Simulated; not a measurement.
# BaTiO3 (Barioperovskite, Amm2): zone-centre modes under pressure, part 2 of 3

Aim: how do the optical modes of BaTiO3 (Barioperovskite, Amm2) move with volume?

DFT LDA, scalar-relativistic, plane waves, PAW; PAW set soft_1.

So far. Step 4 (Tight relaxation): The largest force component left is 0.52 meV/Å and the pressure is 0.000 GPa, within the tolerances set. The cell now holds 12.28 Å³/atom.

## (5) Zone-centre response at rest

The modes at rest are the reference of the series, and the response to a field gives the dielectric tensor and the Born charges.

Input file input.yaml:

```yaml
crystal:
  lattice:
    - [3.9241903916, 0.0, 0.0]
    - [0.0, 2.7940537596, 2.7989758211]
    - [0.0, -2.7940537596, 2.7989758211]
  atoms:
    - { symbol: O, position: [0.0, 0.4933467996, 0.4933467996] }
    - { symbol: O, position: [0.5, 0.4944833294, 0.988917107] }
    - { symbol: O, position: [0.5, 0.988917107, 0.4944833294] }
    - { symbol: Ti, position: [0.5, 0.5150585038, 0.5150585038] }
    - { symbol: Ba, position: [0.0, 0.0050742599, 0.0050742599] }
kpoints:
  mp_grid: { grid: [8, 8, 8] }
hamiltonian:
  xc: lda
  pseudopotentials: { kind: paw, paw: { folder: soft_1 }, xc_functional: pbe }
scf:
  occupations: { method: fixed }
output:
  eigenvalues: true
phonons:
  method: dfpt
  dielectric: true
  rigid_motions: translations
  raman: true
```

Run with:

```bash
$ dft run input.yaml --threads 4 --pin off --max-ram 16384MiB --backend cpu --events-out ev --progress --plain --runs-dir out
```

Numbers of over 12 decimals in the logs are rounded to 6 here.

What it wrote:

```text
[...]
Crystal: 5 atoms, lattice volume = 61.378 Å³
Basis set: ecut = 420 eV, 1213 PW (Γ), exchange–correlation on 54×54×54 points (8 copies of the dense FFT grid, shifted against one another)
Bands: 25, of which v1, the nominal top of the filled ones, is band 20 counted from 1 (19 counted from 0)
Symmetry: 4 space group operations
k-points: 260 of 512 (irreducible under 1 space group operation, time reversal used)
[...]
SCF iter   1: F=—  HF=-9905.107276 eV  |F-HF|=—  |Δ(HF+E_count)|=         —  Δρ=5.42e-2  dr2=1.87e0  ethr=3.10e-3  ⟨swp⟩=4.8  Hψ=25248  notcnv=0  defer=545
[...]
SCF iter  11: F=-9904.640021 eV  HF=-9904.640021 eV  |F-HF|=0.00e0  |Δ(HF+E_count)|=  6.91e-11  Δρ=1.18e-7  dr2=1.06e-11  ethr=1.00e-12  ⟨swp⟩=11.8  Hψ=41321  notcnv=0
SCF 1 converged in 11 iterations: F = -9904.640021 eV  dr2 = 1.06e-11
[...]
NSCF: frozen V_eff on 2 k-points
DFPT response loops at Γ: preconditioner auto → none (the input reference at scf.mixing.eps_inf says where Resta's filter doesn't serve); β = 0.50; Broyden in place of MSR1
── the response to a field inside a basis, on 8×8×8 k-points: an SCF that follows is theirs, and a resumed run solves both again ──
Bands: 21, of which v1, the nominal top of the filled ones, is band 20 counted from 1 (19 counted from 0)
k-points: 80 of 512 (time reversal used)
[...]
Eigensolver: Dense (80 Hₖ)
SCF iter   1: F=—  HF=-9904.636538 eV  |F-HF|=—  |Δ(HF+E_count)|=         —  Δρ=4.73e-4  dr2=2.53e-5  ethr=1.00e-1
[...]
SCF iter   8: F=-9904.636530 eV  HF=-9904.636530 eV  |F-HF|=5.46e-12  |Δ(HF+E_count)|=  2.00e-11  Δρ=7.31e-8  dr2=3.41e-12  ethr=1.00e-12
SCF 1 converged in 8 iterations: F = -9904.636530 eV  dr2 = 3.41e-12
[...]
SCF converged after 11 iterations
Free energy (F): -9904.640021 eV
[...]
Internal energy: -9904.640021 eV  (E = F + TS)
E sigma→0 (E₀):  -9904.640021 eV
Fermi energy:    10.516474 eV
[...]
--- Band table (eV; the first three rows and the last of 260) ---
  k-point 0: bands = [... 16 lower, 9.2972, 10.2568, 10.2645, 10.3379, 12.5482, 12.6789, 12.7376, 15.0671, ... 1 higher]
  k-point 1: bands = [... 16 lower, 9.1786, 9.9360, 10.1662, 10.2530, 12.6193, 12.9274, 12.9707, 15.0756, ... 1 higher]
  k-point 2: bands = [... 16 lower, 8.8957, 9.3099, 9.9653, 10.0542, 12.6726, 13.5590, 13.5610, 15.0765, ... 1 higher]
  k-point 259: bands = [... 16 lower, 8.2201, 10.4324, 10.5065, 10.5165, 15.0476, 15.0686, 15.1215, 17.3963, ... 1 higher]
--- Phonons (Γ-DFPT): 12 representative perturbations + reference, on 260 of 512 k-points (Σ response iterations 37) ---
  k mesh reduced under 1 symmetry operation, with k and −k counted as one. Each operation leaves every solved perturbation unchanged. A smaller set is not considered because the run solves the response to a homogeneous field
  ASR residual: 5.204e-5 → 0.000e0 eV/Å²; symmetrization residual: 2.507e-5 eV/Å²
  ASR residual per site (eV/Å²): 5.20e-5 2.63e-5 2.63e-5 2.93e-5 4.36e-5
  Γ frequencies (cm⁻¹): -68.65 0.00 0.00 0.00 168.79 175.96 178.84 196.80 234.61 283.31 289.25 295.63 481.42 484.93 510.34
  ε∞ (high-frequency dielectric tensor):
        6.510488     0.000000     0.000000
        0.000000     6.314727     0.000000
        0.000000     0.000000     6.047361
  softest optical mode at Γ: -68.65 cm⁻¹; the repairs (sum rule, projections) moved no ω² at Γ by more than (2.70 cm⁻¹)²
  Born effective charges Z* (e; rows j = field, columns β = displacement):
    site 0:
        -5.62787    0.00000   -0.00000
         0.00000   -2.06622    0.00000
         0.00000    0.00000   -2.07766
    site 1:
        -2.11767    0.00000    0.00000
         0.00000   -3.76718    1.64180
         0.00000    1.52564   -3.48692
    site 2:
        -2.11767    0.00000    0.00000
         0.00000   -3.76718   -1.64180
         0.00000   -1.52564   -3.48692
    site 3:
         7.09225    0.00000   -0.00000
         0.00000    6.78262    0.00000
         0.00000    0.00000    6.25651
    site 4:
         2.77096    0.00000   -0.00000
         0.00000    2.81795    0.00000
         0.00000    0.00000    2.79500
  Z* charge neutrality: 1.082e-3 e pre-enforcement
  solved inside a basis spanned on kpoints, on 8×8×8 k-points: ε∞ is read to err by 2.7e-2, Z* by 3.4e-2 e (field_mesh: kpoints solves on kpoints); Z* is corrected for what the basis lacks
  Raman tensors (in the event stream and the table raman_tensors.tsv): an entry may err by 1.7e0 Å², one of the second-order susceptibility by 2.0e0 pm/V (basis, points and sum rule); their sum over the sites missed zero by 7.169e-5 Å² ahead of its enforcement
  optical modes at Γ without the LO–TO term, one row a degenerate level:
      ω (cm⁻¹)  modes    IR ((D/Å)²/amu)  static Raman (Å⁴/amu)  depolarisation
        -68.65      1            77.6069               117.2010           0.750
        168.79      1            32.9773                67.2953           0.750
        175.96      1             8.7708                22.3382           0.035
        178.84      1             1.5895                 0.2071           0.750
        196.80      1            37.6042               249.7622           0.750
        234.61      1            50.4146              1189.6320           0.031
        283.31      1             0.1018                 0.0801           0.750
        289.25      1             0.0000                15.5347           0.750
        295.63      1             0.0539                17.9547           0.750
        481.42      1             4.9433                12.4166           0.750
        484.93      1             7.6828                86.8594           0.750
        510.34      1             8.9429               726.4005           0.018
  optical modes at Γ + LO–TO along q̂ = [1.0000, 0.0000, 0.0000]:
      ω (cm⁻¹)  modes    IR ((D/Å)²/amu)  static Raman (Å⁴/amu)  depolarisation
        168.79      1            32.9773                67.2953           0.750
        175.96      1             8.7708                22.3382           0.035
        176.55      1             0.0143                 4.1330           0.750
        196.80      1            37.6042               249.7622           0.750
        234.61      1            50.4146              1189.6320           0.031
        283.31      1             0.1018                 0.0801           0.750
        289.25      1             0.0000                15.5347           0.750
        295.63      1             0.0539                17.9547           0.750
        453.66      1             3.8405                 0.0112           0.750
        484.93      1             7.6828                86.8594           0.750
        510.34      1             8.9429               726.4005           0.018
        686.40      1            80.2849                20.2360           0.750
  optical modes at Γ + LO–TO along q̂ = [0.0000, 1.0000, 0.0000]:
      ω (cm⁻¹)  modes    IR ((D/Å)²/amu)  static Raman (Å⁴/amu)  depolarisation
        -68.65      1            77.6069               117.2010           0.750
        175.96      1             8.7708                22.3382           0.035
        178.84      1             1.5895                 0.2071           0.750
        182.19      1             0.0121                22.1942           0.750
        234.61      1            50.4146              1189.6320           0.031
        283.17      1             0.0019                 0.9852           0.750
        289.25      1             0.0000                15.5347           0.750
        295.63      1             0.0539                17.9547           0.750
        450.34      1             3.3595                 0.9297           0.750
        481.42      1             4.9433                12.4166           0.750
        510.34      1             8.9429               726.4005           0.018
        705.48      1            74.9925               144.7416           0.750
  optical modes at Γ + LO–TO along q̂ = [0.0000, 0.0000, 1.0000]:
      ω (cm⁻¹)  modes    IR ((D/Å)²/amu)  static Raman (Å⁴/amu)  depolarisation
        -68.65      1            77.6069               117.2010           0.750
        168.79      1            32.9773                67.2953           0.750
        178.84      1             1.5895                 0.2071           0.750
        185.15      1             0.0332                75.9143           0.035
        196.80      1            37.6042               249.7622           0.750
        283.31      1             0.1018                 0.0801           0.750
        289.25      1             0.0000                15.5347           0.750
        295.57      1             0.0007                16.5945           0.676
        462.42      1             4.7464                30.8446           0.007
        481.42      1             4.9433                12.4166           0.750
        484.93      1             7.6828                86.8594           0.750
        700.12      1            63.4019               806.6764           0.017
```

Elapsed: 7.3 min, on 4 threads of Arm Neoverse V1, shared host; peak memory 2 GiB; 28 min of CPU time.

The column dr2 measures how far the density is from self-consistency, as an energy; F and HF (Harris–Foulkes) agree once it is small.

This step gave:

```
sum-rule residual before enforcement                    : 5.20e-5 eV/Å²
miss of the charge sum rule                             : 0.001082 e
estimated error of the dielectric tensor                : 0.02669
estimated error of the Born charges                     : 0.03359 e
point group                                             : mm2
highest optical mode at the zone centre (no LO-TO term) : 510.3 cm⁻¹
lowest optical zone-centre mode                         : -68.65 cm⁻¹
mean high-frequency dielectric constant                 : 6.291
largest Born charge (third of the trace)                : 6.710 e
top of the zone-centre spectrum with the field          : 705.5 cm⁻¹
```

Without the LO-TO term. Patterns of degenerate modes are one choice out of their space. Modes at Γ, with each element's share of the kinetic energy (negative means imaginary):

```csv
mode,frequency (cm⁻¹),symmetry,O %,Ti %,Ba %
1,-68.7,B1,55,45,0
2,0.0,acoustic,21,21,59
3,0.0,acoustic,21,21,59
4,0.0,acoustic,21,21,59
5,168.8,B2,69,1,30
6,176.0,A1,43,17,40
7,178.8,B1,26,33,41
8,196.8,B2,11,78,11
9,234.6,A1,37,62,1
10,283.3,B2,100,0,0
11,289.2,A2,100,0,0
12,295.6,A1,100,0,0
13,481.4,B1,99,1,0
14,484.9,B2,100,0,0
15,510.3,A1,100,0,0
```

Displacements in mode 1 (-68.7 cm⁻¹), the largest set to 1:
```
O1  -1.00  0.00  0.00
O2  -0.67  0.00  0.00
O3  -0.67  0.00  0.00
Ti4  0.72  0.00  0.00
Ba5  0.02  0.00  0.00
```

Displacements in mode 13 (481.4 cm⁻¹), the largest set to 1:
```
O1   1.00  0.00  0.00
O2  -0.61  0.00  0.00
O3  -0.61  0.00  0.00
Ti4  0.09  0.00  0.00
Ba5 -0.01  0.00  0.00
```

Optical modes at the zone centre, without and with the macroscopic field of the longitudinal modes; each column is sorted by frequency, so a row need not hold one and the same mode. Modes with and without the field, by row:

```csv
rank among optical modes,no field (cm⁻¹),"q along (1, 0, 0) (cm⁻¹)","q along (0, 1, 0) (cm⁻¹)","q along (0, 0, 1) (cm⁻¹)"
1,-68.7,168.8,-68.7,-68.7
2,168.8,176,176,168.8
3,176,176.6,178.8,178.8
4,178.8,196.8,182.2,185.2
5,196.8,234.6,234.6,196.8
6,234.6,283.3,283.2,283.3
7,283.3,289.2,289.2,289.2
8,289.2,295.6,295.6,295.6
9,295.6,453.7,450.3,462.4
10,481.4,484.9,481.4,481.4
11,484.9,510.3,510.3,484.9
12,510.3,686.4,705.5,700.1
```

Born charge (rows field, columns displacement) (e), principal values of the symmetric part by kind of site:

```csv
atom,atoms with these values,low,middle,high,mean
O1,1,-5.63,-2.08,-2.07,-3.26
O2,2,-5.22,-2.12,-2.04,-3.12
Ti4,1,6.26,6.78,7.09,6.71
Ba5,1,2.77,2.79,2.82,2.79
```

In full for O2:

```
-2.12  0.00  0.00
 0.00 -3.77  1.64
 0.00  1.53 -3.49
```

High-frequency dielectric tensor:

```
6.51 0.00 0.00
0.00 6.31 0.00
0.00 0.00 6.05
```

Transverse modes; imaginary modes are left out. Lines of the infrared spectrum (strongest = 100):

```csv
position (cm⁻¹),label,relative intensity
169,B2,65
176,A1,17
179,B1,3.2
197,B2,75
235,A1,100
283,B2,0.2
289,A2,0.0
296,A1,0.1
481,B1,10
485,B2,15
510,A1,18
```

Activity x (w_L - w)^4 (n + 1)/w, 532 nm, 300 K; imaginary modes are left out; the tensors are static ones, while 532 nm light lies above the computed direct gap, where resonance would change the heights; modes without the macroscopic field alone. Raman lines, with heights relative to the strongest:

```csv
position (cm⁻¹),label,relative intensity
169,B2,10
176,A1,3.0
179,B1,0.0
197,B2,28
235,A1,100
283,B2,0.0
289,A2,0.9
296,A1,1.1
481,B1,0.4
485,B2,2.5
510,A1,20
```

Before it was imposed, the acoustic sum rule was missed by 5.2e-5 eV/Å² and the charge sum rule by 0.0011 e. Small misses are needed for a sound result but don't prove that mesh and cutoff are converged. The lowest optical mode is imaginary, 68.7i cm⁻¹, so the energy falls along it.

## (6) A member of the series: 1.06 times the volume at rest

The cell is set to 1.06 times the volume at rest, and shape and atoms relax at that volume.

input.yaml, the sections that differ from step 5:

```yaml
crystal:
  lattice:
    - [3.9669052705, 0.0, 0.0]
    - [0.0, 2.8564917713, 2.8708138525]
    - [0.0, -2.8564917713, 2.8708138525]
  atoms:
    - { symbol: O, position: [0.0, 0.4900006973, 0.4900006973] }
    - { symbol: O, position: [0.5, 0.4934511718, 0.9815648504] }
    - { symbol: O, position: [0.5, 0.9815648504, 0.4934511718] }
    - { symbol: Ti, position: [0.5, 0.5226918507, 0.5226918507] }
    - { symbol: Ba, position: [0.0, 0.0091714294, 0.0091714294] }
output:
  forces: true
  stress: true
  eigenvalues: true
relax:
  adjacent_minimum: "off"
  f_tol: 0.001
  max_steps: 60
  cell: { stress_tol: 0.01, fix: [volume] }
# kpoints, hamiltonian, scf: as in step 5
# phonons: removed
```

What it wrote:

```text
[...]
Crystal: 5 atoms, lattice volume = 65.061 Å³
Basis set: ecut = 420 eV, 1285 PW (Γ)
Bands: 25, of which v1, the nominal top of the filled ones, is band 20 counted from 1 (19 counted from 0)
Symmetry: 4 space group operations
[...]
k-points: 105 of 512 (time reversal used)
[...]
cell:  # Å, volume = 65.0609 Å³
    - [3.944438, 0, 0]
    - [0, 2.861559, 2.882054]
    - [0, -2.861559, 2.882054]
  atoms:
    - { symbol: O, position: [0, 0.488257, 0.488257] }
    - { symbol: O, position: [0.500000, 0.493333, 0.977925] }
    - { symbol: O, position: [0.500000, 0.977925, 0.493333] }
    - { symbol: Ti, position: [0.500000, 0.525936, 0.525936] }
    - { symbol: Ba, position: [0, 0.011429, 0.011429] }
[key lines of the parts left out:]
SCF converged after 6 iterations
Free energy (F): -9904.555494 eV
Fermi energy:    9.684346 eV
P = ⅓ Tr σ = -6.7054 GPa (-67.054 kbar)
```

Wall time 53 s (4 threads); peak memory 0.53 GiB.

The steps of the relaxation:

```csv
step,energy less that of the first step (eV),largest force component (eV/Å),pressure (GPa),volume (Å³)
1,0.0000,0.1881,-7.92,65.06
2,-0.0008,0.2416,-7.69,65.06
3,-0.0022,0.1894,-7.49,65.06
4,-0.0042,0.0548,-6.82,65.06
5,-0.0045,0.0310,-6.77,65.06
6,-0.0046,0.0164,-6.67,65.06
7,-0.0046,0.0004,-6.72,65.06
8*,-0.0047,0.0004,-6.72,65.06
9,-0.0047,0.0003,-6.71,65.06
10*,-0.0047,0.0003,-6.71,65.06
```

Relaxation steps marked * repeat the geometry before them on a plane-wave basis chosen anew for their cell, so energy and pressure can jump there.

The run keeps the 4 symmetry operations that it works with, so distortions that break them were not tested.

```csv
"conventional cell, symmetrised",before,after,change
a (Å),3.967,3.944,-0.6 %
b (Å),5.713,5.723,+0.2 %
c (Å),5.742,5.764,+0.4 %
volume (Å³/atom),13.01,13.01,-0.0 %
```

The atoms that moved most (Å, as changes of fractional coordinates times the final cell):

```csv
atom,dx,dy,dz,length
Ti4,0.000,0.000,0.019,0.019
O3,0.000,-0.010,-0.011,0.015
O2,0.000,0.010,-0.011,0.015
Ba5,0.000,0.000,0.013,0.013
O1,0.000,0.000,-0.010,0.010
```

The relaxed structure:

```xyz
5
Lattice="3.9444 0.0000 0.0000 0.0000 2.8616 2.8821 0.0000 -2.8616 2.8821" Properties=species:S:1:pos:R:3 pbc="T T T"
O     0.0000    0.0000    2.8144
O     1.9722   -1.3867    4.2402
O     1.9722    1.3867    4.2402
Ti    1.9722    0.0000    3.0316
Ba    0.0000    0.0000    0.0659
```

This step gave:

```yaml
pressure: -6.705 GPa
gap_on_the_k_mesh: 2.304 eV
volume_per_atom: 13.01 Å³
```

The largest force component left is 0.29 meV/Å, at a pressure of -6.71 GPa.

(Part 2 of 3 ends here.)

[Logs are printed without paths, hosts, clocks, repeated set-up lines and the standing remarks that a program may print on its own settings, such as how far it seeks lower states.]

[Hosts, paths, dates, database ids (printed as entryN), source tags and the programs' standing remarks are cut or masked in the printed files.]
